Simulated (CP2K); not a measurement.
# Inner-shell spectrum of 3-acetylthiophene

Wanted: line positions and strengths at the C K edge of 3-acetylthiophene.

Program: CP2K 2026.2. Level of theory: linear-response TDDFT with core-valence separation, all-electron GAPW. Results are calculated unless marked as measured.

### Step 1. Set-up

Bond lengths: C1–C2 1.509 Å, C2–O3 1.231 Å, C2–C4 1.468 Å, C4–C5 1.438 Å, C5–C6 1.377 Å, C6–S7 1.707 Å, C4–C8 1.384 Å, S7–C8 1.713 Å, C1–H9 1.094 Å, C1–H10 1.093 Å, C1–H11 1.093 Å, C5–H12 1.085 Å, C6–H13 1.082 Å, C8–H14 1.081 Å. Angles: C1–C2–O3 120.1°, C1–C2–C4 119.0°, O3–C2–C4 120.8°, C2–C1–H9 109.5°, C2–C1–H10 110.1°, C2–C1–H11 110.1°, H9–C1–H10 108.4°, H9–C1–H11 108.4°, H10–C1–H11 110.4°, C2–C4–C5 124.5°, C2–C4–C8 125.2°, C5–C4–C8 110.3°, C4–C5–C6 113.0°, C4–C5–H12 123.8°.

### Step 2. Geometry

The start structure is a rough guess, built from the bonding pattern.

File run.inp:

```
&GLOBAL
  PROJECT mol
  RUN_TYPE GEO_OPT
  PRINT_LEVEL LOW
  PREFERRED_DIAG_LIBRARY SCALAPACK
&END GLOBAL
&MOTION
  &GEO_OPT
    OPTIMIZER BFGS
    MAX_ITER 60
    MAX_FORCE 6.0E-4
    MAX_DR 6.0E-3
    RMS_DR 3.0E-3
  &END GEO_OPT
&END MOTION
&FORCE_EVAL
  &DFT
    BASIS_SET_FILE_NAME BASIS_MOLOPT_UZH
    POTENTIAL_FILE_NAME POTENTIAL_UZH
    CHARGE 0
    &MGRID
      CUTOFF 320
      REL_CUTOFF 40
    &END MGRID
    &SCF
      EPS_SCF 1.0E-6
      MAX_SCF 60
    &END SCF
    &XC
      &XC_FUNCTIONAL PBE
      &END XC_FUNCTIONAL
    &END XC
  &END DFT
  &SUBSYS
    &CELL
      ABC 14 14 14
      PERIODIC XYZ
    &END CELL
    &TOPOLOGY
      &CENTER_COORDINATES
      &END CENTER_COORDINATES
    &END TOPOLOGY
    &COORD
      C    -2.256700    0.221300   -0.158100
      C    -1.090300   -0.625400    0.288100
      O    -1.287800   -1.714900    0.826100
      C     0.274000   -0.130000    0.070500
      C     1.466700   -0.838100    0.448200
      C     2.620100   -0.155800    0.133200
      S     2.288800    1.340800   -0.618600
      C     0.599400    1.076700   -0.523100
      H    -3.192900   -0.293600    0.078300
      H    -2.213800    0.379500   -1.238900
      H    -2.248000    1.179400    0.368400
      H     1.464000   -1.809300    0.931500
      H     3.641500   -0.465500    0.309000
      H    -0.065000    1.834900   -0.914500
    &END COORD
    &KIND C
      BASIS_SET TZV2P-MOLOPT-PBE-GTH-q4
      POTENTIAL GTH-PBE-q4
    &END KIND
    &KIND O
      BASIS_SET TZV2P-MOLOPT-PBE-GTH-q6
      POTENTIAL GTH-PBE-q6
    &END KIND
    &KIND S
      BASIS_SET TZV2P-MOLOPT-PBE-GTH-q6
      POTENTIAL GTH-PBE-q6
    &END KIND
    &KIND H
      BASIS_SET TZV2P-MOLOPT-PBE-GTH-q1
      POTENTIAL GTH-PBE-q1
    &END KIND
  &END SUBSYS
&END FORCE_EVAL
```

The run is started by

```sh
OMP_NUM_THREADS=2 cp2k.psmp -i run.inp -o run.out
```

Numbers of over 12 decimals in the logs are rounded to 6 here.

Output:

```text
 [... set-up and first SCF ...]
    19 DIIS/Diag.  0.71E-06    1.6     0.00000062       -63.9103337440 -2.20E-12
  *** SCF run converged in    19 steps ***
  Electronic density on regular grids:        -41.9999999990        0.0000000010
  Core density on regular grids:               41.9999999969       -0.0000000031
  Total charge density on r-space grids:       -0.0000000022
  Total charge density g-space grids:          -0.0000000022
  Overlap energy of the core charge distribution:               3.11199e-06
[...]
Total charge density on r-space grids:        0.0000000178
  Total charge density g-space grids:           0.0000000178
  Overlap energy of the core charge distribution:               2.92699e-06
  Self energy of the core charge distribution:               -154.142722
  Core Hamiltonian energy:                                     45.113442
  Hartree energy:                                              63.406749
  Exchange-correlation energy:                                -18.289214
  Total energy:                                               -63.911743
 ENERGY| Total FORCE_EVAL ( QS ) energy [hartree]            -63.911743
```

It took 3.8 min on 2 threads of Arm Neoverse V2, shared host; peak memory 1.6 GiB; 6.2 min of CPU time.

The optimisation converged. Bond lengths (Å): C1–C2 1.516, C2–O3 1.233, C2–C4 1.484, C4–C5 1.431, C4–C8 1.387, C5–C6 1.370, C6–S7 1.727, S7–C8 1.708, C–H 1.085 to 1.100.

### Step 3. C K edge, PBEh(45%), aug-cc-pVDZ

One atom of each bonding pattern is excited: C1 (bonded to C and 3 H), C2 (bonded to 2 C and O), C4 (bonded to 3 C), C5 (bonded to 2 C and H), C6 (bonded to C, S and H) and C8 (bonded to C, S and H).

File run.inp:

```
&GLOBAL
  PROJECT mol
  RUN_TYPE ENERGY
  PRINT_LEVEL LOW
  PREFERRED_DIAG_LIBRARY SCALAPACK
&END GLOBAL
&FORCE_EVAL
  &DFT
    BASIS_SET_FILE_NAME EMSL_BASIS_SETS
    POTENTIAL_FILE_NAME POTENTIAL
    AUTO_BASIS RI_XAS MEDIUM
    CHARGE 0
    &MGRID
      CUTOFF 300
      REL_CUTOFF 50
      NGRIDS 5
    &END MGRID
    &QS
      METHOD GAPW
    &END QS
    &POISSON
      PERIODIC NONE
      PSOLVER WAVELET
    &END POISSON
    &SCF
      SCF_GUESS ATOMIC
      EPS_SCF 1.0E-07
      MAX_SCF 60
    &END SCF
    &XC
      &XC_FUNCTIONAL
        &HYB_GGA_XC_PBEH
          _BETA 0.45
        &END HYB_GGA_XC_PBEH
      &END XC_FUNCTIONAL
      &HF
        FRACTION 0.45
        &MEMORY
          MAX_MEMORY 4800
        &END MEMORY
      &END HF
    &END XC
    &XAS_TDP
      &DONOR_STATES
        DEFINE_EXCITED BY_INDEX
        ATOM_LIST 1 2 4 5 6 8
        STATE_TYPES 1s 1s 1s 1s 1s 1s
        N_SEARCH 12
        LOCALIZE
      &END DONOR_STATES
      TAMM_DANCOFF T
      N_EXCITED 30
      GRID C 150 200
      &KERNEL
        RI_REGION 3
        &XC_FUNCTIONAL
          &HYB_GGA_XC_PBEH
            _BETA 0.45
          &END HYB_GGA_XC_PBEH
        &END XC_FUNCTIONAL
        &EXACT_EXCHANGE
          FRACTION 0.45
        &END EXACT_EXCHANGE
      &END KERNEL
    &END XAS_TDP
    &LOCALIZE
    &END LOCALIZE
  &END DFT
  &SUBSYS
    &CELL
      ABC 15 15 15
      PERIODIC NONE
    &END CELL
    &TOPOLOGY
      &CENTER_COORDINATES
      &END CENTER_COORDINATES
    &END TOPOLOGY
    &COORD
      C    -2.257364    0.215288   -0.154314
      C    -1.084276   -0.638327    0.286224
      O    -1.261777   -1.738771    0.814107
      C     0.288501   -0.118932    0.065915
      C     1.463499   -0.840100    0.450141
      C     2.618905   -0.170061    0.143515
      S     2.288342    1.345228   -0.615179
      C     0.600730    1.095008   -0.527820
      H    -3.188180   -0.306386    0.087345
      H    -2.215209    0.406975   -1.236328
      H    -2.241037    1.191327    0.351825
      H     1.421049   -1.812952    0.933180
      H     3.646507   -0.474562    0.316972
      H    -0.079690    1.846267   -0.915583
    &END COORD
    &KIND C
      BASIS_SET aug-cc-pVDZ
      POTENTIAL ALL
    &END KIND
    &KIND O
      BASIS_SET aug-cc-pVDZ
      POTENTIAL ALL
    &END KIND
    &KIND S
      BASIS_SET aug-cc-pVDZ
      POTENTIAL ALL
    &END KIND
    &KIND H
      BASIS_SET aug-cc-pVDZ
      POTENTIAL ALL
    &END KIND
  &END SUBSYS
&END FORCE_EVAL
```

Output:

```text
[banner, memory and clock lines left out]
 [... set-up lines ...]
 [... banner ...]
 TOTAL NUMBERS AND MAXIMUM NUMBERS
  Total number of            - Atomic kinds:                                   4
                             - Atoms:                                         14
                             - Shell sets:                                    94
                             - Shells:                                       104
                             - Primitive Cartesian functions:                185
                             - Cartesian basis functions:                    258
                             - Spherical basis functions:                    242
  Maximum angular momentum of the orbital basis functions:                     2
 SCF PARAMETERS         Density guess:                                    ATOMIC
                        max_scf:                                              60
                        max_scf_history:                                       0
                        max_diis:                                              4
                        eps_scf:                                        1.00E-07
                        eps_scf_history:                                0.00E+00
                        eps_diis:                                       1.00E-01
                        eps_eigval:                                     1.00E-05
                        level_shift [a.u.]:                             0.000000
                        Mixing method:                           DIRECT_P_MIXING
                        No outer SCF
 Extrapolation method: initial_guess
 Number of electrons:                                                         66
 Number of occupied orbitals:                                                 33
 Number of molecular orbitals:                                                33
 Number of orbital functions:                                                242
 Number of independent orbital functions:                                    242
 SCF WAVEFUNCTION OPTIMIZATION
  Step     Update method      Time    Convergence         Total energy    Change
     1 P_Mix/Diag. 0.40E+00   29.3     3.38011552      -707.6079218124 -7.08E+02
     2 P_Mix/Diag. 0.40E+00    5.0     1.66065796      -706.3816455819  1.23E+00
     3 P_Mix/Diag. 0.40E+00    5.1     0.87352826      -705.8240235211  5.58E-01
     4 P_Mix/Diag. 0.40E+00    5.0     0.51946945      -705.5562078209  2.68E-01
     5 P_Mix/Diag. 0.40E+00    5.0     0.30739358      -705.4203031419  1.36E-01
     6 P_Mix/Diag. 0.40E+00    4.9     0.18124857      -705.3479723055  7.23E-02
     7 P_Mix/Diag. 0.40E+00    5.0     0.10641949      -705.3080135713  4.00E-02
     8 P_Mix/Diag. 0.40E+00    5.0     0.06216631      -705.2853312933  2.27E-02
     9 DIIS/Diag.  0.13E-02    5.0     0.06922975      -705.2722120686  1.31E-02
    10 DIIS/Diag.  0.19E-03    5.0     0.00020554      -705.2533057496  1.89E-02
    11 DIIS/Diag.  0.13E-03    5.2     0.00043420      -705.2533058197 -7.01E-08
    12 DIIS/Diag.  0.12E-03    5.0     0.00028509      -705.2533058468 -2.72E-08
    13 DIIS/Diag.  0.21E-04    5.0     0.00002592      -705.2533058694 -2.26E-08
    14 DIIS/Diag.  0.12E-04    5.0     0.00000839      -705.2533058697 -2.28E-10
    15 DIIS/Diag.  0.19E-05    5.0     0.00000649      -705.2533058698 -9.41E-11
    16 DIIS/Diag.  0.50E-06    5.0     0.00000158      -705.2533058698 -4.09E-12
    17 DIIS/Diag.  0.40E-06    5.0     0.00000032      -705.2533058698 -6.82E-13
    18 DIIS/Diag.  0.30E-06    5.1     0.00000028      -705.2533058698 -4.55E-13
    19 DIIS/Diag.  0.12E-06    5.1     0.00000011      -705.2533058698  0.00E+00
    20 DIIS/Diag.  0.64E-07    5.0     0.00000002      -705.2533058698 -2.27E-13
  *** SCF run converged in    20 steps ***
  Electronic density on regular grids:        -46.0480395651       19.9519604349
  Core density on regular grids:               66.0000000000       -0.0000000000
  Hard and soft densities (Lebedev):         -315.5740608061     -295.6221001581
  Total Rho_soft + Rho1_hard - Rho1_soft      -66.0000002131
  Total charge density (r-space):              -0.0000002131
  Total Rho_soft + Rho0_soft (g-space):        -0.0000001236
  Overlap energy of the core charge distribution:               1.07018e-05
  Self energy of the core charge distribution:               -427.992936
  Core Hamiltonian energy:                                   -276.116022
  Hartree energy:                                             141.618403
  Exchange-correlation energy:                                -12.833866
  Hartree-Fock Exchange energy:                               -29.900645
  GAPW| Exc from hard and soft atomic rho1:                   -25.865082
  GAPW| local Eh = 1 center integrals:                        -74.163169
  Total energy:                                              -705.253306
  !===========================================================================!
  !                              XAS TDP                                      !
  !    Starting TDDFPT driven X-rays absorption spectroscopy calculations     !
  !===========================================================================!
  # Create and initialize the XAS_TDP environment
 LOCALIZE| The spread relative to a set of orbitals is computed
[...]
# Diagonalize localized MOs wrt the KS matrix in the subspace of each excited
    atom for better donor state identification.
  # Assign the relevant subset of the   12  lowest energy MOs to excited atoms
                    Associated    Associated        Distance to   MO spread (Ang^2)
  Spin  MO index    atom index     atom kind    MO center (Ang)   -w_i ln(|z_ij|^2)
     1         3             2             C          8.125E-05           2.755E-02
     1         4             8             C          3.180E-05           2.756E-02
     1         5             6             C          3.522E-05           2.756E-02
     1         6             4             C          1.992E-05           2.757E-02
     1         7             5             C          2.676E-05           2.757E-02
     1         8             1             C          1.947E-05           2.757E-02
  # Integrating the xc kernel on the atomic grids ...
      Excited atom, natoms in RI_REGION:
                 1                    8
                 2                   11
                 4                   12
                 5                    9
                 6                    7
                 8                    9
  # Computing the RI 3-center Coulomb integrals ...
  # Computing the RI 3-center Exchange integrals for batch    1(/   3) of 2 atoms of kind: C
  # Start of calculations for donor state of type 1s for atom   5 of kind C
    The following localized MO(s) have been associated with the donor state(s)
    based on the overlap with the components of a minimal STO basis:
                                             Spin   MO index     overlap(sum)
                                                1          7          0.97199
    The next best overlap for spin 1 is 0.00000 for MO with index    1
    Mulliken population analysis retricted to the associated MO(s) yields:
                                                  Spin  MO index     charge
                                                     1         7      0.970
    Calculations done:
    First singlet XAS excitation energy (eV):                281.523767
  # Start of calculations for donor state of type 1s for atom   8 of kind C
    The following localized MO(s) have been associated with the donor state(s)
    based on the overlap with the components of a minimal STO basis:
                                             Spin   MO index     overlap(sum)
                                                1          4          0.97437
    The next best overlap for spin 1 is 0.00000 for MO with index    1
    Mulliken population analysis retricted to the associated MO(s) yields:
                                                  Spin  MO index     charge
                                                     1         4      0.972
    Calculations done:
    First singlet XAS excitation energy (eV):                281.419352
  # Computing the RI 3-center Exchange integrals for batch    2(/   3) of 2 atoms of kind: C
  # Start of calculations for donor state of type 1s for atom   4 of kind C
    The following localized MO(s) have been associated with the donor state(s)
    based on the overlap with the components of a minimal STO basis:
                                             Spin   MO index     overlap(sum)
                                                1          6          0.98024
    The next best overlap for spin 1 is 0.00000 for MO with index    1
    Mulliken population analysis retricted to the associated MO(s) yields:
                                                  Spin  MO index     charge
                                                     1         6      0.979
    Calculations done:
    First singlet XAS excitation energy (eV):                281.407184
  # Start of calculations for donor state of type 1s for atom   6 of kind C
    The following localized MO(s) have been associated with the donor state(s)
    based on the overlap with the components of a minimal STO basis:
                                             Spin   MO index     overlap(sum)
                                                1          5          0.97870
    The next best overlap for spin 1 is 0.00000 for MO with index    1
    Mulliken population analysis retricted to the associated MO(s) yields:
                                                  Spin  MO index     charge
                                                     1         5      0.977
    Calculations done:
    First singlet XAS excitation energy (eV):                281.922462
  # Computing the RI 3-center Exchange integrals for batch    3(/   3) of 2 atoms of kind: C
  # Start of calculations for donor state of type 1s for atom   1 of kind C
    The following localized MO(s) have been associated with the donor state(s)
    based on the overlap with the components of a minimal STO basis:
                                             Spin   MO index     overlap(sum)
                                                1          8          0.98918
    The next best overlap for spin 1 is 0.00000 for MO with index    1
    Mulliken population analysis retricted to the associated MO(s) yields:
                                                  Spin  MO index     charge
                                                     1         8      0.989
    Calculations done:
    First singlet XAS excitation energy (eV):                282.355302
  # Start of calculations for donor state of type 1s for atom   2 of kind C
    The following localized MO(s) have been associated with the donor state(s)
    based on the overlap with the components of a minimal STO basis:
                                             Spin   MO index     overlap(sum)
                                                1          3          0.99352
    The next best overlap for spin 1 is 0.00000 for MO with index    1
    Mulliken population analysis retricted to the associated MO(s) yields:
                                                  Spin  MO index     charge
                                                     1         3      0.993
    Calculations done:
    First singlet XAS excitation energy (eV):                281.852490
  !===========================================================================!
  !     End of TDDFPT driven X-rays absorption spectroscopy calculations      !
  !===========================================================================!
 ENERGY| Total FORCE_EVAL ( QS ) energy [hartree]           -705.253306
```

Run time: 2.6 min. Hardware: 2 threads; peak memory 3.5 GiB; 4.6 min of CPU time.

(Continued in part 2 of 3.)

[Banner, clock and machine lines of the logs are left out without a mark of their own.]

[Logs are printed without paths, hosts, clocks, repeated set-up lines and the standing remarks that a program may print on its own settings, such as how far it seeks lower states.]

[Hosts, paths, dates, database ids (printed as entryN), source tags and the programs' standing remarks are cut or masked in the printed files.]
